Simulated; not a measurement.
# ZrS2 (2H monolayer): the gap up the ladder of methods

Aim: the gap of ZrS2 (2H monolayer) at several levels of theory on one structure, with the time that each takes.

Method: density functionals, hybrids and G0W0, plane waves, PAW.

Report form: the programs' logs are mostly left out.

In doubt: masses and optical values from hybrid runs of this build are listed as unsure (step 8), which bears on the screening that GW takes from such a start.

## Step 1: Starting point

The cell holds 3 atoms: 1 Zr and 2 S. Cell: a = 3.525 Å, b = 3.525 Å, c = 29.500 Å, α = 90.0°, β = 90.0°, γ = 120.0°. Vacuum lies along c.

The structure was relaxed with PBEsol. The runs that relaxed it are not among those shown. The Coulomb interaction is cut off across the vacuum.

The logs state that the PAW files were generated under PBE.

## Step 2: PBEsol on the 6×6×1 mesh

Levels along a band path and on the mesh show where this functional puts the band edges.

This step: DFT, PBEsol, plane waves, PAW; PAW set soft_1.

input.yaml

```yaml
crystal:
  lattice:
    - [3.5252198876, 0.0, 0.0]
    - [-1.7626099438, 3.0529299766, 0.0]
    - [0.0, 0.0, 29.5]
  atoms:
    - { symbol: Zr, position: [0.3333333333, 0.6666666667, 0.5] }
    - { symbol: S, position: [0.6666666667, 0.3333333333, 0.5531178447] }
    - { symbol: S, position: [0.6666666667, 0.3333333333, 0.4468821553] }
  periodic: [true, true, false]
kpoints:
  mp_grid: { grid: [6, 6, 1] }
  band_path:
    path:
      - [0, 0, 0]
      - [0.5, 0, 0]
      - [0.3333333333333, 0.3333333333333, 0]
      - [0, 0, 0]
    npoints: 10
hamiltonian:
  xc: pbesol
  pseudopotentials: { kind: paw, paw: { folder: soft_1 }, xc_functional: pbe }
scf:
  occupations: { method: fermi_dirac, width: 0.02 }
  n_extra_bands: 5
output:
  eigenvalues: true
  forces: true
  stress: true
  write_density: true
  write_potential: true
  elf: true
  volumetric_format: npy
```

Started as:

```
$ dft run input.yaml --threads 4 --pin off --max-ram 17510MiB --backend cpu --events-out ev --progress --plain --runs-dir out
```

Wall time 3.4 s (4 threads of Arm Neoverse V1, shared host); peak memory 0.51 GiB.

Numbers from this step:

* filled bands: 12
* gap: 0.9009 eV
* valence top at: k = (0.133, 0.133, 0.000)
* conduction bottom at: k = (0.400, 0.000, 0.000)
* least direct gap: 1.126 eV
* cell height: 29.5 Å
* thickness between outer atoms: 3.134 Å
* ionisation potential (top face): 6.851 eV
* electron affinity (top face): 5.950 eV

Over mesh and path the gap is 0.901 eV, from k = (0.133, 0.133, 0.000) to k = (0.400, 0.000, 0.000). The least direct gap found is 1.126 eV, at k = (0.200, 0.200, 0.000). On the 6×6×1 mesh alone the same run gives 0.982 eV, so that mesh misses an edge of PBEsol: 0.982 − 0.901 = +0.081 eV.

## Step 3: PBEsol+SOC on the 9×9×1 mesh

This run has two-component orbitals with spin-orbit coupling.

This step: DFT, PBEsol with spin-orbit coupling, plane waves, PAW; PAW set soft_1.

Edit input.yaml of step 2 so:

```diff
@@ -11,3 +11,3 @@
 kpoints:
-  mp_grid: { grid: [6, 6, 1] }
+  mp_grid: { grid: [9, 9, 1] }
   band_path:
@@ -21,6 +21,9 @@
   xc: pbesol
-  pseudopotentials: { kind: paw, paw: { folder: soft_1 }, xc_functional: pbe }
+  pseudopotentials: { kind: paw_fr, paw: { folder: soft_1 }, xc_functional: pbe }
 scf:
   occupations: { method: fermi_dirac, width: 0.02 }
-  n_extra_bands: 5
+  n_extra_bands: 10
+magnetization:
+  noncollinear: true
+  spin_orbit: true
 output:
@@ -29,5 +32 @@
   stress: true
-  write_density: true
-  write_potential: true
-  elf: true
-  volumetric_format: npy
```

Wall time 25 s (4 threads); peak memory 1.2 GiB.

Numbers from this step:

```
filled bands                    : 24
gap                             : 0.8895 eV
valence top at                  : k = (0.111, 0.111, 0.000)
conduction bottom at            : k = (0.400, 0.000, 0.000)
least direct gap                : 1.097 eV
cell height                     : 29.5 Å
thickness between outer atoms   : 3.134 Å
ionisation potential (top face) : 6.838 eV
electron affinity (top face)    : 5.949 eV
```

Over mesh and path the gap is 0.889 eV, from k = (0.111, 0.111, 0.000) to k = (0.400, 0.000, 0.000). The least direct gap found is 1.097 eV, at k = (0.200, 0.200, 0.000). On the 9×9×1 mesh alone the same run gives 0.925 eV, so that mesh misses an edge of PBEsol+SOC: 0.925 − 0.889 = +0.036 eV. PBEsol+SOC against PBEsol: 0.889 − 0.901 = −0.012 eV. The runs also differ in mesh (6×6×1 and 9×9×1), and the valence top lies at another k point, so how much of this comes from spin-orbit coupling alone is not known.

## Step 4: r2SCAN on the 9×9×1 mesh

r2SCAN is a meta-GGA: it depends on the kinetic-energy density as well as on the density and its gradient.

This step: DFT, r2SCAN, plane waves, PAW; PAW set soft_1.

input.yaml, the sections that differ from step 3:

```yaml
kpoints:
  mp_grid: { grid: [9, 9, 1] }
  band_path:
    path:
      - [0.0, 0.0, 0.0]
      - [0.5, 0.0, 0.0]
      - [0.3333333333, 0.3333333333, 0.0]
      - [0.1333333333, 0.1333333333, 0.0]
      - [0.4, 0.0, 0.0]
      - [0.2, 0.2, 0.0]
    npoints: 1
hamiltonian:
  xc: r2scan
  pseudopotentials: { kind: paw, paw: { folder: soft_1 } }
scf:
  occupations: { method: fixed }
  n_extra_bands: 5
# crystal, output: as in step 3
# magnetization: removed
```

Wall time 7.8 s (4 threads); peak memory 1.1 GiB; 29 s of CPU time.

This step gave:

```yaml
gap: 1.281 eV
valence_top_at: k = (0.111, 0.111, 0.000)
conduction_bottom_at: k = (0.400, 0.000, 0.000)
least_direct_gap: 1.487 eV
ionisation_potential_top_face: 7.163 eV
electron_affinity_top_face: 5.882 eV
```

Over mesh and listed points the gap is 1.281 eV, from k = (0.111, 0.111, 0.000) to k = (0.400, 0.000, 0.000). The least direct gap found is 1.487 eV, at k = (0.200, 0.200, 0.000). On the 9×9×1 mesh alone the same run gives 1.318 eV, so that mesh misses an edge of r2SCAN: 1.318 − 1.281 = +0.037 eV. r2SCAN against PBEsol: 1.281 − 0.901 = +0.380 eV. The runs also differ in mesh (6×6×1 and 9×9×1) and plane-wave cutoff (420 eV and 500 eV), and the valence top lies at another k point, so how much of this comes from the functional alone is not known.

## Step 5: HSE06 on the 6×6×1 mesh

HSE06 mixes in a quarter of exact exchange at short range.

This step: DFT, HSE06, plane waves, PAW; PAW set soft_1.

Edit input.yaml of step 4 so:

```diff
@@ -11,3 +11,3 @@
 kpoints:
-  mp_grid: { grid: [9, 9, 1] }
+  mp_grid: { grid: [6, 6, 1] }
   band_path:
@@ -22,3 +22,3 @@
 hamiltonian:
-  xc: r2scan
+  xc: hse06
   pseudopotentials: { kind: paw, paw: { folder: soft_1 } }
@@ -27,5 +27,4 @@
   n_extra_bands: 5
+  convergence: { dr2_threshold: 1.0e-10 }
 output:
   eigenvalues: true
-  forces: true
-  stress: true
```

It took 59 s on 4 threads; peak memory 3.8 GiB; 3.7 min of CPU time.

This step gave:

```
gap                             : 1.800 eV
valence top at                  : k = (0.133, 0.133, 0.000)
conduction bottom at            : k = (0.400, 0.000, 0.000)
least direct gap                : 2.094 eV
ionisation potential (top face) : 7.562 eV
electron affinity (top face)    : 5.762 eV
exact-exchange fraction         : 0.25
```

Over mesh and listed points the gap is 1.800 eV, from k = (0.133, 0.133, 0.000) to k = (0.400, 0.000, 0.000). The least direct gap found is 2.094 eV, at k = (0.200, 0.200, 0.000). On the 6×6×1 mesh alone the same run gives 1.894 eV, so that mesh misses an edge of HSE06: 1.894 − 1.800 = +0.094 eV. HSE06 against PBEsol: 1.800 − 0.901 = +0.899 eV, with the same mesh, files and cutoff, and both edges at the same k points.

## Step 6: PBE0 on the 6×6×1 mesh

PBE0 mixes in a quarter of exact exchange at all distances.

This step: DFT, PBE0, plane waves, PAW; PAW set soft_1.

Edit input.yaml of step 5 so:

```diff
@@ -22,3 +22,3 @@
 hamiltonian:
-  xc: hse06
+  xc: pbe0
   pseudopotentials: { kind: paw, paw: { folder: soft_1 } }
@@ -27,3 +27,2 @@
   n_extra_bands: 5
-  convergence: { dr2_threshold: 1.0e-10 }
 output:
```

It took 59 s on 4 threads; peak memory 3.8 GiB.

This step gave:

```
gap                             : 2.510 eV
valence top at                  : k = (0.133, 0.133, 0.000)
conduction bottom at            : k = (0.400, 0.000, 0.000)
least direct gap                : 2.822 eV
ionisation potential (top face) : 7.936 eV
electron affinity (top face)    : 5.427 eV
exact-exchange fraction         : 0.25
```

Over mesh and listed points the gap is 2.510 eV, from k = (0.133, 0.133, 0.000) to k = (0.400, 0.000, 0.000). The least direct gap found is 2.822 eV, at k = (0.200, 0.200, 0.000). On the 6×6×1 mesh alone the same run gives 2.605 eV, so that mesh misses an edge of PBE0: 2.605 − 2.510 = +0.095 eV. PBE0 against HSE06: 2.510 − 1.800 = +0.710 eV, with the same mesh, files and cutoff, and both edges at the same k points.

## Step 7: G0W0@PBEsol, 6×6×1 mesh, 615 empty bands, screening to 90 eV, PAW set soft_1 files

G0W0 replaces the xc potential by a self-energy built once from the orbitals of the start. Levels are corrected in the window of bands that the input names, at points of the mesh.

This step: G0W0 on PBEsol, plane waves, PAW; PAW set soft_1.

input.yaml

```yaml
crystal:
  lattice:
    - [3.5252198876, 0.0, 0.0]
    - [-1.7626099438, 3.0529299766, 0.0]
    - [0.0, 0.0, 29.5]
  atoms:
    - { symbol: Zr, position: [0.3333333333, 0.6666666667, 0.5] }
    - { symbol: S, position: [0.6666666667, 0.3333333333, 0.5531178447] }
    - { symbol: S, position: [0.6666666667, 0.3333333333, 0.4468821553] }
  periodic: [true, true, false]
kpoints:
  mp_grid: { grid: [6, 6, 1] }
hamiltonian:
  xc: pbesol
  pseudopotentials: { kind: paw, paw: { folder: soft_1 }, xc_functional: pbe }
scf:
  occupations: { method: fixed }
  convergence: { dr2_threshold: 1.0e-10 }
gw:
  n_empty_bands: 615
  ecut_chi: 90.0
  qp_bands: [v2, c2]
  qp_kpoints: band_edges
  screening: { model: contour_deformation }
```

It took 8.5 min on 4 threads; peak memory 6.8 GiB.

Numbers from this step:

```
bands summed                                    : 627
plane waves in the screening matrix             : 627
G0W0 gap over the corrected points              : 2.285 eV
k of the valence top                            : 0.1667, 0.1667, 0
k of the conduction bottom                      : 0, -0.5, 0
starting gap on the mesh                        : 0.9820 eV
Z at the valence top                            : 0.7019
Z at the conduction bottom                      : 0.7255
least direct G0W0 gap over the corrected points : 2.559 eV
```

Over all 7 irreducible mesh points the G0W0 gap is 2.285 eV, from k = (0.167, 0.167, 0.000) to k = (0.000, -0.500, 0.000). The PBEsol gap of this run on the mesh is 0.982 eV. Other states bound it: the two that bound the G0W0 gap lie 1.022 eV apart in PBEsol, so state for state the correction is 2.285 − 1.022 = +1.263 eV, while gap against gap it is 2.285 − 0.982 = +1.303 eV. The program marks 1 of the 28 corrected levels as in doubt (energies apart), neither edge state among them.

## Step 8: G0W0@HSE06, 6×6×1 mesh, 286 empty bands, screening to 54 eV, PAW set soft_1 files

This step: G0W0 on HSE06, plane waves, PAW; PAW set soft_1.

input.yaml, the sections that differ from step 7:

```yaml
hamiltonian:
  xc: hse06
  pseudopotentials: { kind: paw, paw: { folder: soft_1 } }
scf:
  occupations: { method: fixed }
gw:
  n_empty_bands: 286
  ecut_chi: 54.0
  qp_bands: [v2, c2]
  qp_kpoints: band_edges
  screening: { model: contour_deformation }
# crystal, kpoints: as in step 7
```

Run time: 4.6 min. Hardware: 4 threads; peak memory 3.8 GiB.

Numbers from this step:

| Quantity | Value |
| --- | --- |
| bands summed | 298 |
| plane waves in the screening matrix | 275 |
| G0W0 gap over the corrected points | 2.672 eV |
| k of the valence top | 0.1667, 0.1667, 0 |
| k of the conduction bottom | 0, -0.5, 0 |
| starting gap on the mesh | 1.894 eV |
| Z at the valence top | 0.7647 |
| Z at the conduction bottom | 0.7833 |
| least direct G0W0 gap over the corrected points | 2.991 eV |

Over all 7 irreducible mesh points the G0W0 gap is 2.672 eV, from k = (0.167, 0.167, 0.000) to k = (0.000, -0.500, 0.000). The HSE06 gap of this run on the mesh is 1.894 eV. The two states that bound the G0W0 gap lie that far apart at the start, so the correction of the gap is 2.672 − 1.894 = +0.778 eV. G0W0@HSE06 against G0W0@PBEsol with 298 bands (a further run, in the table below): 2.672 − 2.208 = +0.464 eV, with the same mesh, files and cutoffs, and both edges at the same k points. The program marks 1 of the 28 corrected levels as in doubt (energies apart), neither edge state among them.

## Step 9: The ladder

Each gap is the least one over the points named; times are wall times on shared hosts, not benchmarks. A G0W0 time includes the run's own self-consistent start. Runs with listed points see these and the mesh alone, so an edge that moves elsewhere is missed. Rows marked * are further runs, not shown as steps, whose inputs differ from the G0W0 step on the same start in the columns given; solver thresholds can differ too. Rows marked ? have an edge level that the program doubts.

| level | mesh | files, cutoff | bands summed, screening | points | gap (eV) | valence top | conduction bottom | least direct gap (eV) | time |
| --- | --- | --- | --- | --- | --- | --- | --- | --- | --- |
| PBEsol | 6×6×1 | soft_1 PAW, 420 eV | - | mesh and path | 0.901 | (0.133, 0.133, 0.000) | (0.400, 0.000, 0.000) | 1.126 | 3.4 s |
| PBEsol+SOC | 9×9×1 | soft_1 PAW, 420 eV | - | mesh and path | 0.889 | (0.111, 0.111, 0.000) | (0.400, 0.000, 0.000) | 1.097 | 25 s |
| r2SCAN | 9×9×1 | soft_1 PAW, 500 eV | - | mesh and listed points | 1.281 | (0.111, 0.111, 0.000) | (0.400, 0.000, 0.000) | 1.487 | 7.8 s |
| HSE06 | 6×6×1 | soft_1 PAW, 420 eV | - | mesh and listed points | 1.800 | (0.133, 0.133, 0.000) | (0.400, 0.000, 0.000) | 2.094 | 59 s |
| PBE0 | 6×6×1 | soft_1 PAW, 420 eV | - | mesh and listed points | 2.510 | (0.133, 0.133, 0.000) | (0.400, 0.000, 0.000) | 2.822 | 59 s |
| G0W0@PBEsol*? | 6×6×1 | soft_1 PAW, 420 eV | 113, 27 eV | all 7 irreducible mesh points | 2.222 | (0.167, 0.167, 0.000) | (0.000, -0.500, 0.000) | 2.535 | 21 s |
| G0W0@PBEsol* | 6×6×1 | soft_1 PAW, 420 eV | 298, 54 eV | all 7 irreducible mesh points | 2.208 | (0.167, 0.167, 0.000) | (0.000, -0.500, 0.000) | 2.489 | 1.7 min |
| G0W0@PBEsol | 6×6×1 | soft_1 PAW, 420 eV | 627, 90 eV | all 7 irreducible mesh points | 2.285 | (0.167, 0.167, 0.000) | (0.000, -0.500, 0.000) | 2.559 | 8.5 min |
| G0W0@PBEsol* | 9×9×1 | soft_1 PAW, 420 eV | 298, 54 eV | all 12 irreducible mesh points | 2.181 | (0.111, 0.111, 0.000) | (0.000, 0.444, 0.000) | 2.535 | 5.6 min |
| G0W0@PBEsol* | 3×3×1 | soft_1 PAW, 420 eV | 298, 54 eV | all 3 irreducible mesh points | 2.301 | (0.000, 0.333, 0.000) | (0.000, 0.333, 0.000) | 2.301 | 28 s |
| G0W0@HSE06 | 6×6×1 | soft_1 PAW, 420 eV | 298, 54 eV | all 7 irreducible mesh points | 2.672 | (0.167, 0.167, 0.000) | (0.000, -0.500, 0.000) | 2.991 | 4.6 min |

## Step 10: What came out

- PBEsol, over mesh and path: 0.901 eV
- PBEsol+SOC, over mesh and path: 0.889 eV
- r2SCAN, over mesh and listed points: 1.281 eV
- HSE06, over mesh and listed points: 1.800 eV
- PBE0, over mesh and listed points: 2.510 eV
- G0W0@PBEsol (627 bands, 6×6×1), over all 7 irreducible mesh points: 2.285 eV
- G0W0@HSE06, over all 7 irreducible mesh points: 2.672 eV
- known limits: finite bands, screening cutoff and k mesh; no spin-orbit coupling in G0W0; screening cutoff under 40 eV in some runs; crude mesh

What this shows: The rows run from 0.889 eV (PBEsol+SOC) to 2.672 eV (G0W0@HSE06). They differ in mesh, plane-wave cutoff, bands and screening cutoff of G0W0 and the points over which the gap was sought as well as in level, so only pairs that share these are like for like. HSE06 against PBEsol: 1.800 − 0.901 = +0.899 eV, with the same mesh, files and cutoff, and both edges at the same k points. PBE0 against HSE06: 2.510 − 1.800 = +0.710 eV, with the same mesh, files and cutoff, and both edges at the same k points. G0W0@HSE06 against G0W0@PBEsol with 298 bands: 2.672 − 2.208 = +0.464 eV, with the same mesh, files and cutoffs, and both edges at the same k points. G0W0@PBEsol (627 bands, 6×6×1) moves the gap of its own start on the mesh by 2.285 − 0.982 = +1.303 eV, with other states at the edges (they lie 1.022 eV apart at the start). Over mesh and path, PBEsol puts the valence top at k = (0.133, 0.133, 0.000) and conduction bottom at k = (0.400, 0.000, 0.000), where no G0W0 correction was computed. The G0W0 gap over the whole zone is therefore not known from this run; at its settings it can only be equal to or under the 2.285 eV found, and no correction is carried over from another point. For the start itself the gap is 0.901 eV over mesh and path and 0.982 eV on the mesh of the G0W0 run. G0W0@HSE06 moves the gap of its own start on the mesh by 2.672 − 1.894 = +0.778 eV, between the same two levels. Over mesh and listed points, HSE06 puts the valence top at k = (0.133, 0.133, 0.000) and conduction bottom at k = (0.400, 0.000, 0.000), where no G0W0 correction was computed. The G0W0 gap over the whole zone is therefore not known from this run; at its settings it can only be equal to or under the 2.672 eV found, and no correction is carried over from another point. For the start itself the gap is 1.800 eV over mesh and listed points and 1.894 eV on the mesh of the G0W0 run. What spin-orbit coupling does to the G0W0 levels was not computed, so no sum with the G0W0 gap is formed. For G0W0@PBEsol: from 113 bands and 27 eV to 627 bands and 90 eV the gap moves by 2.285 − 2.222 = +0.063 eV (rung by rung 2.222, 2.208, 2.285 eV); bands and screening cutoff rise together, so their parts are not told apart. An edge row is in doubt in the run with 113 bands, so no limit is drawn and it is not known. The other G0W0 rows are shown at one basis each (298 bands), so their distance from the limit is not known here. With the 9×9×1 mesh in place of the 6×6×1 mesh and all else as in the G0W0@PBEsol row with 298 bands, the gap differs by 2.181 − 2.208 = −0.027 eV, and that of the start by 0.933 − 0.982 = −0.049 eV; an edge lies at another k point, so this need not be the shift of one pair of states. With the 3×3×1 mesh in place of the 6×6×1 mesh and all else as in the G0W0@PBEsol row with 298 bands, the gap differs by 2.301 − 2.208 = +0.093 eV, and that of the start by 1.243 − 0.982 = +0.261 eV; an edge lies at another k point, so this need not be the shift of one pair of states. For G0W0@PBEsol (627 bands, 6×6×1): the program marks 1 of the 28 corrected levels as in doubt (energies apart), neither edge state among them. For G0W0@HSE06: the program marks 1 of the 28 corrected levels as in doubt (energies apart), neither edge state among them. The G0W0 runs are scalar-relativistic. G0W0 is shown with one set of atomic data (soft_1 PAW), so the error from the files is not known here. A screening cutoff under 40 eV is crude: G0W0@PBEsol with 113 bands at 27 eV. The 3×3×1 mesh is crude for this cell: the images of its supercell lie only 11 Å apart. Failed or unusable runs of this series, left out of the table: G0W0@PBEsol (6×6×1 mesh, soft_1 PAW files, 420 eV, 1130 empty bands) reached its time limit after 25 min.

[Paths, hosts, dates, memory and timing lines, banners, echoed tables and standing remarks are left out of the program output.]

[Logs are printed without paths, hosts, clocks, repeated set-up lines and the standing remarks that a program may print on its own settings, such as how far it seeks lower states.]

[Runs of the session that timed out or met a known fault of the program may be left out.]

[Cells called generated may have been cut or substituted from an entry of the Crystallography Open Database or the Materials Project.]

[Hosts, paths, dates, database ids (printed as entryN), source tags and the programs' standing remarks are cut or masked in the printed files.]
